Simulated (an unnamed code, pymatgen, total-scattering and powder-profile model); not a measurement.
## Nanoparticles of ZnCr3C: total scattering

Space group Pm-3m (no. 221), a = 3.8044 Å.

```csv
site,atom,x,y,z
1a,Zn,0,0,0
3c,Cr,1/2,0,1/2
1b,C,1/2,1/2,1/2
```

The structure is made up (other elements in a known structure type) and was relaxed with DFT (PBEsol) in that symmetry; it need not be stable.

The strongest bulk X-ray lines for comparison, Q = 2π/d in Å⁻¹: 2.336 (110), 2.861 (111), 3.303 (200), 3.693 (210), 4.046 (211), 4.671 (220), 5.222 (310), 5.477 (311), 5.721 (222), 6.179 (321), 6.606 (400), 7.007 (411+330), 7.199 (331), 7.386 (420).

Particles are cut from the crystal about its first atom and not relaxed, so they need not be stoichiometric, and a nominal size takes in whole layers of atoms alone. The x-ray intensity is calculated by the Debye equation, I(Q) = Σ fi fj sin(Qr)/(Qr), with B = 0.46 Å², in vacuum. Maxima above Q = 0.8 Å⁻¹ and a tenth of the highest that stand out by 2 % of it or more (shoulders and weak bumps aren't listed), 20 at most, are given as Q in Å⁻¹ (height with the highest as 100, FWHM above the lower neighbouring dip in Å⁻¹, a dash where overlap or the end of the range hides it). Those well below the first Bragg line are fringes of the particle's shape; in small particles that line itself broadens and may shift down.

A sphere (diameter 16 Å), Zn33Cr108C32, 173 atoms:

1.18 (17, 0.21), 1.61 (12, -), 2.85 (100, 0.78), 4.65 (38, 0.43), 5.49 (41, 0.50), 7.28 (21, 0.45), 8.07 (11, -), 9.81 (11, -).

A sphere (diameter 24 Å), Zn123Cr408C136, 667 atoms:

1.02 (12, 0.13), 2.85 (100, 0.28), 3.29 (60, -), 4.66 (36, 0.28), 5.48 (36, 0.35), 7.29 (18, 0.39).

A cube (edge 20 Å), Zn125Cr540C216, 881 atoms:

1.05 (14, 0.15), 2.85 (100, 0.26), 3.30 (65, -), 4.67 (39, 0.25), 5.47 (36, 0.33), 7.30 (17, 0.39).

Another particle, a sphere, gives: 0.89 (27, 0.16), 1.20 (10, 0.16), 2.85 (100, -), 3.29 (61, -), 4.66 (37, 0.32), 5.49 (38, 0.41), 7.28 (19, 0.41), 9.82 (10, -).

(Q (Å⁻¹), I per atom): (0.50, 764), (0.69, 262), (0.88, 239), (1.07, 24), (1.26, 68), (1.48, 45), (1.68, 40), (1.87, 58), (2.06, 52), (2.25, 92), (2.44, 115), (2.63, 298), (2.82, 870), (3.01, 534), (3.20, 475), (3.42, 358), (3.61, 76), (3.80, 56), (3.99, 58), (4.19, 58), (4.38, 77), (4.57, 275), (4.76, 268), (4.95, 82), (5.14, 69), (5.36, 254), (5.55, 313), (5.74, 159), (5.93, 68), (6.12, 43), (6.31, 41), (6.51, 61), (6.70, 63), (6.89, 48), (7.08, 103), (7.30, 169), (7.49, 102), (7.68, 41), (7.87, 49), (8.06, 86), (8.25, 60), (8.44, 63), (8.63, 72), (8.82, 36), (9.02, 28), (9.24, 39), (9.43, 40), (9.62, 56), (9.81, 90), (10.00, 59)

**Question.** How large is it?

Scherrer's relation in Q reads D ≈ 2π × 0.9/ΔQ. The narrowest strong maximum with a readable width, at 4.66 Å⁻¹ with ΔQ = 0.32 Å⁻¹, gives 18 Å. That is rough: merged lines widen a maximum, a width read above overlapping tails runs narrow, and for a sphere the mean column length is 3/4 of the diameter; in other shapes each line measures the size along its own normal. The particle was a sphere (diameter 20 Å), Zn81Cr240C88, 409 atoms.

Small-angle scattering of one of these particles (intensity per atom):

```
Q (Å⁻¹)         I
  0.020  1.84e+05
  0.024  1.84e+05
  0.029  1.82e+05
  0.036  1.81e+05
  0.043  1.79e+05
  0.053  1.75e+05
  0.064   1.7e+05
  0.078  1.64e+05
  0.094  1.54e+05
  0.115   1.4e+05
  0.139  1.22e+05
  0.169  9.95e+04
  0.205  7.24e+04
  0.249  4.38e+04
  0.303  1.89e+04
  0.367  3.78e+03
  0.446        11
  0.542  1.28e+03
  0.658       585
  0.798      69.3
  0.969       140
  1.177      84.6
  1.429        26
```

Q: What do the Guinier range and the first minimum give?

ln I against Q² below Q Rg ≈ 1.1 gives Rg = 8.0 Å (from the coordinates, 7.9 Å). A uniform sphere has Rg = √(3/5) R, so R ≈ 10.3 Å, and its first minimum at QR = 4.49; the minimum of the full curve, at 0.445 Å⁻¹, gives R ≈ 10.1 Å. It is the sphere (diameter 20 Å).

Measured cost of this study's runs, whether or not they are used above (ZnCr3C), all on 4 threads of Intel Xeon Platinum 8559C (Emerald Rapids), shared host:

| program | run | level | atoms | k-mesh | cutoff | wall time |
| --- | --- | --- | --- | --- | --- | --- |
| pymatgen | X-ray powder pattern | – | – | – | – | 1.2 s |
| unnamed code | cell relaxation | PBEsol, spin-polarised | 5 | 7×7×7 | 420 eV | 9.2 s |

[Logs are printed without paths, hosts, clocks, repeated set-up lines and the standing remarks that a program may print on its own settings, such as how far it seeks lower states.]

[A formula made up here can match a known compound.]
